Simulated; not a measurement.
# In2Au (Fm-3m): electron–phonon coupling and resistivity

Wanted: the electron–phonon coupling λ, α²F(ω) and the phonon-limited resistivity of In2Au (Fm-3m), on meshes from cheap to dear.

Method: DFT PBEsol, scalar-relativistic, plane waves, PAW; PAW set soft_1.

## 1. Set-up

The structure is cubic, space group Fm-3m (No. 225). The conventional cell has a = 6.502 Å, b = 6.502 Å, c = 6.502 Å, α = 90.00°, β = 90.00°, γ = 90.00°. Nearest to In lie 4 Au at 2.82 Å. Nearest to Au lie 8 In at 2.82 Å. Farther neighbours are not listed.

Structure file:

```cif
data_structure
_symmetry_space_group_name_H-M 'P 1'
_symmetry_Int_Tables_number 1
_cell_length_a 4.5976
_cell_length_b 4.5976
_cell_length_c 4.5976
_cell_angle_alpha 60.000
_cell_angle_beta 60.000
_cell_angle_gamma 60.000
_cell_volume 68.72
loop_
_atom_site_label
_atom_site_type_symbol
_atom_site_fract_x
_atom_site_fract_y
_atom_site_fract_z
_atom_site_occupancy
In1 In 0.25000 0.25000 0.25000 1
In2 In 0.75000 0.75000 0.75000 1
Au3 Au 0.00000 0.00000 0.00000 1
```

## 2. Relaxation

Lattice constant and positions set the bands and the force constants, so the cell is relaxed first.

The input, input.yaml:

```yaml
crystal:
  lattice:
    - [0.0, 3.251, 3.251]
    - [3.251, 0.0, 3.251]
    - [3.251, 3.251, 0.0]
  atoms:
    - { symbol: In, position: [0.25, 0.25, 0.25] }
    - { symbol: In, position: [0.75, 0.75, 0.75] }
    - { symbol: Au, position: [0.0, 0.0, 0.0] }
kpoints:
  mp_grid: { grid: [8, 8, 8] }
hamiltonian:
  xc: pbesol
  pseudopotentials: { kind: paw, paw: { folder: soft_1 }, xc_functional: pbe }
scf:
  occupations: { method: gaussian, width: 0.1 }
output:
  forces: true
  stress: true
  eigenvalues: true
relax:
  adjacent_minimum: "off"
  f_tol: 0.005
  max_steps: 80
  cell: { stress_tol: 0.05 }
```

Started as:

```console
> dft run input.yaml --threads 16 --pin off --max-ram 92160MiB --backend cuda --events-out ev --progress --plain --runs-dir out --max-vram 78GiB
```

Numbers of over 12 decimals in the logs are rounded to 6 here.

Log:

```text
Engine: dft, aarch64-unknown-linux-gnu
Pseudopotentials: kind: paw
Pseudopotential: In, paw, valence charge 13, recommended cutoff 420 eV (normal), soft_1/In.paw
Pseudopotential: Au, paw, valence charge 19, recommended cutoff 420 eV (normal), soft_1/Au.paw
Functional definition: PBEsol
  exchange = pbesol_x
  correlation = pbesol_c
[...]
Crystal: 3 atoms, lattice volume = 68.720 Å³
Basis set: ecut = 420 eV, 1363 PW (Γ), exchange–correlation on 64×64×64 points (8 copies of the dense FFT grid, shifted against one another)
Bands: 27, of which v1, the nominal top of the filled ones, is band 23 counted from 1 (22 counted from 0)
Symmetry: 48 space group operations
Space group: Fm-3m (ITA 225), of the structure as read, at distance tolerance 4.1e-5 Å
k-points: 29 of 512
Non-local potential: In, projectors of the file, l = 0: 2, l = 1: 2, l = 2: 2, l = 3: 1
Non-local potential: Au, projectors of the file, l = 0: 3, l = 1: 2, l = 2: 2, l = 3: 1
PAW form: soft (Blöchl's): semilocal exchange-correlation on the pseudo side does not see the compensation charge
PAW frozen core: In, regenerated for the run's functional, and the local potential with it (the file was generated under x = pbe(κ = 0.804, μ = 0.219515), c = pbe(β = 0.066725))
PAW frozen core: Au, regenerated for the run's functional, and the local potential with it (the file was generated under x = pbe(κ = 0.804, μ = 0.219515), c = pbe(β = 0.066725))
PAW one-centre angular grid: In, 590 points (default); XC on 64 Gauss nodes
PAW one-centre angular grid: Au, 590 points (default); XC on 64 Gauss nodes
Initial density: superposition of atomic densities (chi_scale 0.1, normalization cell, long waves kept (reshape's long-wave potential 0.00 eV rms))
Initial wavefunctions: pseudopotential atomic-orbital guess
[...]
Functional: x = pbesol(κ = 0.804, μ = 0.123457), c = pbesol(β = 0.046)
SCF iter   1: F=—  HF=-24065.696899 eV  |F-HF|=—  |Δ(HF+E_count)|=         —  Δρ=1.55e-1  dr2=2.68e1  ethr=3.10e-3  ⟨swp⟩=5.7  Hψ=3132  notcnv=0
preconditioner: auto → none  [insulator: Δε(μ)=0.104 eV  Ē_g=13.943 eV  σ=0.100 eV  W_gap=0.52  n_scr=14 (ndim 8)  ℏωp=27.2 eV  f_vac=0.017  D(μ)=1.00/eV (n_scr^D=0)  ε∞_Penn≈4.8]
SCF iter   2: F=—  HF=-24066.609778 eV  |F-HF|=—  |Δ(HF+E_count)|=   9.13e-1  Δρ=1.33e-1  dr2=1.88e1  ethr=3.10e-3  ⟨swp⟩=4.2  Hψ=3326  notcnv=0
[...]
SCF iter  10: F=-24060.546546 eV  HF=-24060.546546 eV  |F-HF|=2.63e-8  |Δ(HF+E_count)|=   8.72e-8  Δρ=4.76e-6  dr2=2.91e-8  ethr=2.22e-10  ⟨swp⟩=5.3  Hψ=4185  notcnv=0
SCF 1 converged in 10 iterations: F = -24060.546546 eV  dr2 = 2.91e-8
  greatest PAW one-centre occupation: 1.000 electrons in one spin orbital (limit 2), on the Au atom at site 2 (counted from 0), in its partial waves of l = 0
relax step   1: F+E_penalty+E_count = -24060.54654592 eV  Δ(F+E_penalty+E_count) = +0.000e0 eV  max|allowed force component| = 2.159e-17 eV/Å  Δτ_max = 0.0000 Å  P = +1.282 GPa  Ω = 68.720 Å³  (10 SCF iters, dr2 threshold 1.00e-7 eV, accepted)
[...]
Crystal: 3 atoms, lattice volume = 70.867 Å³
Basis set: ecut = 420 eV, 1411 PW (Γ), exchange–correlation on 64×64×64 points (8 copies of the dense FFT grid, shifted against one another)
[...]
iter 1 solved again at ethr=3.42e-5 eV; its pass at ethr=3.10e-3 eV (dr2=1.54e-2 eV) is discarded
SCF iter   1: F=—  HF=-24060.550926 eV  |F-HF|=—  |Δ(HF+E_count)|=         —  Δρ=3.64e-3  dr2=1.61e-2  ethr=3.42e-5  ⟨swp⟩=1.0  Hψ=3831  notcnv=0
preconditioner: auto → none  [insulator: Δε(μ)=0.145 eV  Ē_g=13.703 eV  σ=0.100 eV  W_gap=0.68  n_scr=14 (ndim 8)  ℏωp=26.8 eV  f_vac=0.046  D(μ)=0.47/eV (n_scr^D=0)  ε∞_Penn≈4.8]
SCF iter   2: F=—  HF=-24060.549776 eV  |F-HF|=—  |Δ(HF+E_count)|=   1.15e-3  Δρ=3.27e-3  dr2=1.02e-2  ethr=3.42e-5  ⟨swp⟩=2.0  Hψ=1429  notcnv=0
[...]
SCF iter   5: F=-24060.547385 eV  HF=-24060.547385 eV  |F-HF|=6.81e-8  |Δ(HF+E_count)|=   2.83e-7  Δρ=1.58e-5  dr2=1.12e-7  ethr=6.67e-10  ⟨swp⟩=6.2  Hψ=4151  notcnv=0
SCF 2 converged in 5 iterations: F = -24060.547385 eV  dr2 = 1.12e-7
relax step   2: F+E_penalty+E_count = -24060.54738525 eV  Δ(F+E_penalty+E_count) = -8.393e-4 eV  max|allowed force component| = 6.399e-17 eV/Å  Δτ_max = 0.0000 Å  P = -0.998 GPa  Ω = 70.867 Å³  energy of the carried Pulay correction = -3.950e-4 eV  (5 SCF iters, dr2 threshold 3.00e-7 eV, accepted)
[...]
Crystal: 3 atoms, lattice volume = 69.911 Å³
[...]
iter 1 solved again at ethr=6.94e-6 eV; its pass at ethr=3.10e-3 eV (dr2=3.12e-3 eV) is discarded
[...]
SCF iter   5: F=-24060.550765 eV  HF=-24060.550765 eV  |F-HF|=5.93e-9  |Δ(HF+E_count)|=   4.34e-8  Δρ=7.49e-6  dr2=1.91e-8  ethr=5.91e-10  ⟨swp⟩=2.1  Hψ=2863  notcnv=0
SCF 3 converged in 5 iterations: F = -24060.550765 eV  dr2 = 1.91e-8
relax step   3: F+E_penalty+E_count = -24060.55076500 eV  Δ(F+E_penalty+E_count) = -3.380e-3 eV  max|allowed force component| = 5.243e-17 eV/Å  Δτ_max = 0.0000 Å  P = -0.057 GPa  Ω = 69.911 Å³  energy of the carried Pulay correction = -2.216e-4 eV  (5 SCF iters, dr2 threshold 3.00e-7 eV, accepted)
[...]
relax step   4: F+E_penalty+E_count = -24060.55078494 eV  Δ(F+E_penalty+E_count) = -1.994e-5 eV  max|allowed force component| = 6.785e-17 eV/Å  Δτ_max = 0.0000 Å  P = +0.003 GPa  Ω = 69.854 Å³  energy of the carried Pulay correction = -2.112e-4 eV  (4 SCF iters, dr2 threshold 7.99e-9 eV, accepted)
[...]
iter 1 solved again at ethr=2.09e-8 eV; its pass at ethr=3.10e-3 eV (dr2=9.42e-6 eV) is discarded
SCF iter   1: F=—  HF=-24060.550634 eV  |F-HF|=—  |Δ(HF+E_count)|=         —  Δρ=2.64e-5  dr2=8.32e-8  ethr=2.09e-8  ⟨swp⟩=3.7  Hψ=5477  notcnv=0
[...]
SCF iter   2: F=—  HF=-24060.550992 eV  |F-HF|=—  |Δ(HF+E_count)|=   3.58e-4  Δρ=1.22e-5  dr2=1.97e-8  ethr=1.85e-10  ⟨swp⟩=2.0  Hψ=1415  notcnv=0
SCF iter   3: F=—  HF=-24060.550992 eV  |F-HF|=—  |Δ(HF+E_count)|=   5.38e-8  Δρ=3.75e-6  dr2=9.30e-9  ethr=4.38e-11  ⟨swp⟩=2.0  Hψ=1024  notcnv=0
SCF iter   4: F=—  HF=-24060.550992 eV  |F-HF|=—  |Δ(HF+E_count)|=  6.04e-10  Δρ=1.60e-6  dr2=2.00e-9  ethr=2.07e-11  ⟨swp⟩=2.0  Hψ=1402  notcnv=0
SCF iter   5: F=—  HF=-24060.550992 eV  |F-HF|=—  |Δ(HF+E_count)|=  4.73e-11  Δρ=4.02e-7  dr2=5.30e-11  ethr=4.44e-12  ⟨swp⟩=2.0  Hψ=959  notcnv=0
SCF iter   6: F=-24060.550992 eV  HF=-24060.550992 eV  |F-HF|=7.28e-12  |Δ(HF+E_count)|=  3.27e-11  Δρ=3.95e-8  dr2=3.15e-13  ethr=1.00e-12  ⟨swp⟩=5.3  Hψ=3433  notcnv=0
SCF 5 converged in 6 iterations: F = -24060.550992 eV  dr2 = 3.15e-13
relax step   5: F+E_penalty+E_count = -24060.55099198 eV  Δ(F+E_penalty+E_count) = -2.070e-4 eV  max|allowed force component| = 8.943e-17 eV/Å  Δτ_max = 0.0000 Å  P = +0.002 GPa  Ω = 69.854 Å³  stress off target by 1.73e-3 GPa  SCF on the basis re-selected at this cell (its energy is not comparable with the rows above)  (6 SCF iters)
basis re-selected at this cell: Δ(F+E_penalty+E_count) = -2.070e-4 eV, ΔP = -0.001 GPa vs the last step (what re-selecting the basis moved, of the pressure what is left beyond the Pulay correction that the steps carried, after the strain that the cell walked since its last selection, with what the two solves' SCF thresholds leave and, on support functions, any second-order correction that the steps lacked; it is no m [...]
SCF converged after 6 iterations
Free energy (F): -24060.550992 eV
Harris-Foulkes:  -24060.550992 eV  (|F-HF|=7.28e-12)
Internal energy: -24060.549167 eV  (E = F + TS)
E sigma→0 (E₀):  -24060.550080 eV
Entropy (-TS):   -0.001825 eV (-0.608 meV/atom)
Fermi energy:    12.502349 eV
--- Per-component energies (eV) ---
  E_band       = -364.685055
  E_kinetic    = 1014.807252
  E_local      = -4578.701840  (includes V_loc(G=0)·N_el)
  E_nonlocal   = 755.623331
  E_hartree    = 1917.511682
  E_xc         = -499.175258
  E_vxc        = -442.516055  (∫ρ·V_xc dr)
  E_paw        = -17863.731533  (= ΣΔE_a)
  E_vpaw       = -948.922974  (= ΣTr[D̂ρ^β])
  E_aug_tail   = 0.001850  (compensation charges beyond the density's cutoff)
  E_ewald      = -4807.665986
  E_core_change = 0.781334  (= ΣΔE_core)
  E_smearing   = -0.001825  (= −TS)
  E_closure    = 0.000000  (closes the sum)
  Σ components = -24060.550992   (vs F -24060.550992, Δ=0.00e0)
--- Forces (eV/Å), atoms counted from 1 ---
  atom   1  In    -0.00000000    -0.00000000     0.00000000
  atom   2  In     0.00000000     0.00000000     0.00000000
  atom   3  Au    -0.00000000     0.00000000     0.00000000
  max |Σ_I F_I| component: 4.39e-17 eV/Å
--- Stress (GPa, compression-positive) ---
        0.001730       0.000000       0.000000
        0.000000       0.001730      -0.000000
        0.000000       0.000000       0.001730
  P = ⅓ Tr σ = 0.0017 GPa (0.017 kbar)
--- Band table (eV; the first three rows and the last of 29) ---
  k-point 0: bands = [... 19 lower, 7.8512, 12.7695, 15.6167, 15.6167, 15.6167, 16.2694, 16.2694, 16.2694]
  k-point 1: bands = [... 19 lower, 7.8321, 12.3677, 14.0693, 14.9497, 14.9497, 16.3435, 16.7173, 16.7173]
  k-point 2: bands = [... 19 lower, 7.8035, 10.5578, 13.8630, 14.1696, 14.1696, 16.1295, 16.5904, 16.5904]
  k-point 28: bands = [... 19 lower, 8.0605, 8.6854, 8.6854, 10.4573, 16.1471, 16.1471, 17.5516, 18.2831]
--- Relaxed structure (4 steps of the walk, 4 accepted, 1 SCFs on fresh bases) ---
  F+E_penalty+E_count = -24060.55099198 eV   max|allowed force component| = 8.943e-17 eV/Å   (the final SCF, on the basis selected at the relaxed cell)
  cell:  # Å, volume = 69.8543 Å³
    - [0, 3.268795, 3.268795]
    - [3.268795, 0, 3.268795]
    - [3.268795, 3.268795, 0]
  atoms:
    - { symbol: In, position: [0.25, 0.25, 0.25] }
    - { symbol: In, position: [0.75, 0.75, 0.75] }
    - { symbol: Au, position: [0, 0, 0] }
```

It took 3.3 s on 1 × NVIDIA GB200 with 16 threads of Arm Neoverse V2, shared host; peak memory 1.1 GiB.

Relaxation path:

| step | energy less that of the first step (eV) | largest force component (eV/Å) | pressure (GPa) | volume (Å³) |
| --- | --- | --- | --- | --- |
| 1 | 0.0000 | 0.0000 | 1.28 | 68.72 |
| 2 | -0.0008 | 0.0000 | -1.00 | 70.87 |
| 3 | -0.0042 | 0.0000 | -0.06 | 69.91 |
| 4 | -0.0042 | 0.0000 | 0.00 | 69.85 |
| 5* | -0.0044 | 0.0000 | 0.00 | 69.85 |

Relaxation steps marked * repeat the geometry before them on a plane-wave basis chosen anew for their cell, so energy and pressure can jump there.

The run keeps the 48 symmetry operations that it works with, so distortions that break them were not tested.

| conventional cell, symmetrised | before | after | change |
| --- | --- | --- | --- |
| a (Å) | 6.502 | 6.538 | +0.5 % |
| b (Å) | 6.502 | 6.538 | +0.5 % |
| c (Å) | 6.502 | 6.538 | +0.5 % |
| volume (Å³/atom) | 22.91 | 23.28 | +1.7 % |

Final coordinates:

```xyz
3
Lattice="0.0000 3.2688 3.2688 3.2688 0.0000 3.2688 3.2688 3.2688 0.0000" Properties=species:S:1:pos:R:3 pbc="T T T"
In    1.6344    1.6344    1.6344
In    4.9032    4.9032    4.9032
Au    0.0000    0.0000    0.0000
```

Numbers from this step:

* pressure: 0.001730 GPa
* volume per atom: 23.28 Å³/atom
* metallic on mesh: yes
* gap on the k-mesh: 0 eV

The largest force is now zero by symmetry and the largest stress component 0.0017 GPa, small enough for phonons.

## 3. Resistivity: q 2×2×2, k 6×6×6, scattering 8×8×8

Phonons, couplings and the Boltzmann equation in one run.

The input, input.yaml:

```yaml
crystal:
  lattice:
    - [0.0, 3.2687946475, 3.2687946475]
    - [3.2687946475, 0.0, 3.2687946475]
    - [3.2687946475, 3.2687946475, 0.0]
  atoms:
    - { symbol: In, position: [0.25, 0.25, 0.25] }
    - { symbol: In, position: [0.75, 0.75, 0.75] }
    - { symbol: Au, position: [0.0, 0.0, 0.0] }
kpoints:
  mp_grid: { grid: [6, 6, 6] }
hamiltonian:
  xc: pbesol
  pseudopotentials: { kind: paw, paw: { folder: soft_1 }, xc_functional: pbe }
scf:
  occupations: { method: methfessel_paxton, width: 0.2 }
output:
  eigenvalues: true
phonons:
  method: dfpt
  qmesh: [2, 2, 2]
  temperatures: { t_max: 1000, t_step: 50 }
  qpath:
    path:
      - [[0.0, 0.0, 0.0], [0.5, 0.0, 0.5], [0.625, 0.25, 0.625]]
      - [[0.375, 0.375, 0.75], [0.0, 0.0, 0.0], [0.5, 0.5, 0.5], [0.5, 0.25, 0.75], [0.5, 0.0, 0.5]]
    npoints: 6
  electrical_resistivity:
    mesh: [8, 8, 8]
    temperatures: [20.0, 50.0, 80.0, 100.0, 150.0, 200.0, 273.0, 300.0, 400.0, 500.0, 600.0, 800.0]
  superconductivity: { mesh: [8, 8, 8] }
```

Log:

```text
[...]
Crystal: 3 atoms, lattice volume = 69.854 Å³
Basis set: ecut = 420 eV, 1363 PW (Γ), exchange–correlation on 64×64×64 points (8 copies of the dense FFT grid, shifted against one another)
Bands: 27, of which v1, the nominal top of the filled ones, is band 23 counted from 1 (22 counted from 0)
Symmetry: 48 space group operations
k-points: 16 of 216
[...]
SCF iter   1: F=—  HF=-24065.713438 eV  |F-HF|=—  |Δ(HF+E_count)|=         —  Δρ=1.54e-1  dr2=2.71e1  ethr=3.10e-3  ⟨swp⟩=5.5  Hψ=1717  notcnv=0
[...]
SCF iter   2: F=—  HF=-24061.221362 eV  |F-HF|=—  |Δ(HF+E_count)|=    4.49e0  S|Δr|=    0.00e0  Δρ=6.94e-2  dr2=2.12e0  ethr=3.10e-3  ⟨swp⟩=3.6  Hψ=1200  notcnv=0
[...]
SCF iter  10: F=-24060.554298 eV  HF=-24060.554298 eV  |F-HF|=7.28e-12  |Δ(HF+E_count)|=  6.55e-10  S|Δr|=    0.00e0  Δρ=8.97e-8  dr2=4.12e-12  ethr=1.00e-12  ⟨swp⟩=4.6  Hψ=2094  notcnv=0
SCF 1 converged in 10 iterations: F = -24060.554298 eV  dr2 = 4.12e-12
[...]
phonons: the bands overlap, so this run is a metal and interpolates without the dipole-dipole term. If the crystal is really an insulator or semiconductor, its LO-TO splitting is missing
[...]
NSCF: frozen V_eff on 16 k-points, pencils in batches of 32, up to order 108
[...]
NSCF: frozen V_eff on 16 k-points
[...]
DFPT response loops at q = (0, 0, 0) (fractional): preconditioner auto → Kerker (q_TF=auto, 2.535 Å⁻¹) (partly filled bands, converged f_vac=0.044); β = 1.00, the filter's whole step (`scf.mixing.beta` (0.50) is not read by the response loops under this deck's `scf.mixing.preconditioner`; to damp them name `kerker` or `kerker_dos`, under which they read `scf.mixing.beta`, and type it under 1.00, their step now; both keys bind the ground state too); Anderson in place of MSR1; while a model of the screening serves, it and β = 1 on shorter waves in the place of filter and β
[...]
SCF iter   1: F=—  HF=-24065.713438 eV  |F-HF|=—  |Δ(HF+E_count)|=         —  Δρ=1.54e-1  dr2=2.71e1  ethr=3.10e-3  ⟨swp⟩=5.5  Hψ=1717  notcnv=0
SCF iter   2: F=—  HF=-24061.221362 eV  |F-HF|=—  |Δ(HF+E_count)|=    4.49e0  S|Δr|=    0.00e0  Δρ=6.94e-2  dr2=2.12e0  ethr=3.10e-3  ⟨swp⟩=3.6  Hψ=1200  notcnv=0
[...]
SCF 2 converged in 10 iterations: F = -24060.554298 eV  dr2 = 4.12e-12
[...]
SCF converged after 10 iterations
[...]
mean free path at 50 K (of a tensor a third of its trace): 147 nm by what each carries, 123 by the Fermi surface alone
  Hall coefficient in a weak field at 50 K (a third of the trace): 1.747e-10 m³/C (how far it moves between the two finest meshes is not known); by each state's relaxation time: 1.624e-10 m³/C; by a constant relaxation time: 2.147e-11 m³/C
[...]
the resistivity times a path that all electrons share, by the Fermi surface of the deck's mesh alone (a third of the trace): 1.316e-15 Ω·m²
  not converged in the mesh (λ; λ_tr; the resistivity at 20 K by 14.11 %; the resistivity at 50 K by 30.11 %; the resistivity at 80 K by 37.73 %; the resistivity at 100 K by 39.94 %; the resistivity at 150 K by 42.49 %; the resistivity at 200 K by 43.98 %; the resistivity at 273 K by 46.28 %; the resistivity at 300 K by 46.94 %; the resistivity at 400 K by 50.29 %; the resistivity at 500 K by 52.46 %; the resistivity [...]
  vibrations of 8 cells: unjudged by the run; compare a larger repeat
  the changes of the potential over all sites missed a rigid shift's by 0.00 % (the site terms' by 0.00 %)
  at the force constants' own smearing the fine mesh and the k-points of their solves give squared frequencies that differ by 8.6 % of the larger at the most, at (0, 0, -0.5)
--- Superconductivity: potentials and phonons of a 2×2×2 supercell ---
           mesh         λ    ħω_log (meV)  μ* declared at (meV)
          8×8×8    0.4031           8.139               10.572
          4×4×4    0.3330           9.140               11.343
  λ by the species' shares of the modes' patterns: In 0.2411, Au 0.1620
  with the Fermi level up to 18.7 meV (the hardest mode) off, states and modes as they are: density of states 0.5272 to 0.5292 /eV of one spin and cell, λ 0.4019 to 0.4031
  transition temperature on the deck's mesh (K), isotropic and anisotropic, restricted to the Fermi surface (FSR) and over the full bandwidth (FBW), and the last with the density of states resolved in a narrower window:
        μ*   McMillan   Allen–Dynes      iso. FSR      iso. FBW    aniso. FSR    aniso. FBW  narrow window
      0.08      0.639         0.650         0.566         0.567         0.604         0.604          0.604
      0.10      0.414         0.421         0.355         0.355         0.387         0.387          0.387
      0.12      0.247         0.251         0.205         0.205         0.231         0.231          0.231
      0.13      0.183         0.186         0.150         0.150         0.173         0.173          0.173
      0.14      0.131         0.133         0.107         0.107         0.127         0.127          0.127
      0.16      0.060         0.060    none_found    none_found    none_found    none_found     none_found
      0.20      0.006         0.006    none_found    none_found    none_found    none_found     none_found
  none_found: no transition down to 0.1 K
  isotope coefficients −∂ln Tc/∂ln M under μ* = 0.13, the force constants as they are, of the isotropic transitions restricted to the Fermi surface and over the full bandwidth: In 0.050 and 0.051, Au 0.176 and 0.176
  gaps at the Fermi level over the full bandwidth under μ* = 0.1, 0.097 K: 0.037 to 0.086 meV
[...]
not converged in the mesh (λ, the transition temperature): between neighbouring meshes, the two finest first, λ moves by 17.39 % and the anisotropic transition temperature over the full bandwidth at μ* = 0.13 by (not known); converged means that the two finest part by at most 2.00 % and 5.00 %
  vibrations of 8 cells: unjudged by the run; compare a larger repeat
[...]
```

It took 12 s on 1 × NVIDIA GB200 with 16 threads; peak memory 2.3 GiB; 72 s of CPU time.

Numbers from this step:

* zero point energy: 0.05320 eV/cell
* share of imaginary modes in the plain interpolation between solved wavevectors: 0
* highest frequency, solved or plainly interpolated: 150.9 cm⁻¹
* Debye temperature (second moment): 191 K
* resistivity at 300 K: 10.23 μΩ cm
* coupling constant λ: 0.4031
* density of states at the Fermi level: 0.5292 states/eV a spin and cell
* log mean phonon energy ħω_log: 8.139 meV
* transport coupling constant λ_tr: 0.366, 0.366, 0.366 (xx, yy, zz)
* Drude plasma energy: 6.428, 6.428, 6.428 eV (xx, yy, zz)
* resistivity times mean free path: 13.16, 13.16, 13.16 × 10⁻¹⁶ Ω m² (xx, yy, zz)
* second-moment phonon energy ħω₂: 10.57 meV

The Eliashberg function α²F has structure finer than the step of the table below, so its rows give means over 1 meV, whole bins alone (the curve runs from 0.073 to 18.6 meV). Peaks (meV: height): α²F 5.6: 0.144, 9.1: 0.201, 12.2: 0.192, 16.9: 0.366; α²F tr 6.4: 0.135, 9.1: 0.195, 12.2: 0.168, 17.0: 0.395.

Table of Eliashberg function α²F by phonon energy; means over each step:

| phonon energy (meV) | α²F | α²F tr |
| --- | --- | --- |
| 1 | 4.2e-4 | 1.7e-4 |
| 2 | 0.00627 | 0.00274 |
| 3 | 0.0233 | 0.0127 |
| 4 | 0.0804 | 0.0617 |
| 5 | 0.141 | 0.122 |
| 6 | 0.133 | 0.130 |
| 7 | 0.0739 | 0.0737 |
| 8 | 0.0352 | 0.0299 |
| 9 | 0.125 | 0.120 |
| 10 | 0.0762 | 0.0861 |
| 11 | 0.115 | 0.118 |
| 12 | 0.172 | 0.154 |
| 13 | 0.162 | 0.126 |
| 14 | 0.104 | 0.0851 |
| 15 | 0.0547 | 0.0533 |
| 16 | 0.163 | 0.154 |
| 17 | 0.303 | 0.325 |
| 18 | 0.131 | 0.149 |

By its own test the run is not converged in the mesh. λ = 0.403 and 10.2 μΩ cm at 300 K. The run's own test puts 47 % between its two finest meshes on the component of the resistivity at 300 K that moves most, so it is not converged. By the run's own test λ moves by 17 % between its two finest scattering meshes.

(Continued in part 2 of 2.)

[Logs are printed without paths, hosts, clocks, repeated set-up lines and the standing remarks that a program may print on its own settings, such as how far it seeks lower states.]

[Hosts, paths, dates, database ids (printed as entryN), source tags and the programs' standing remarks are cut or masked in the printed files.]
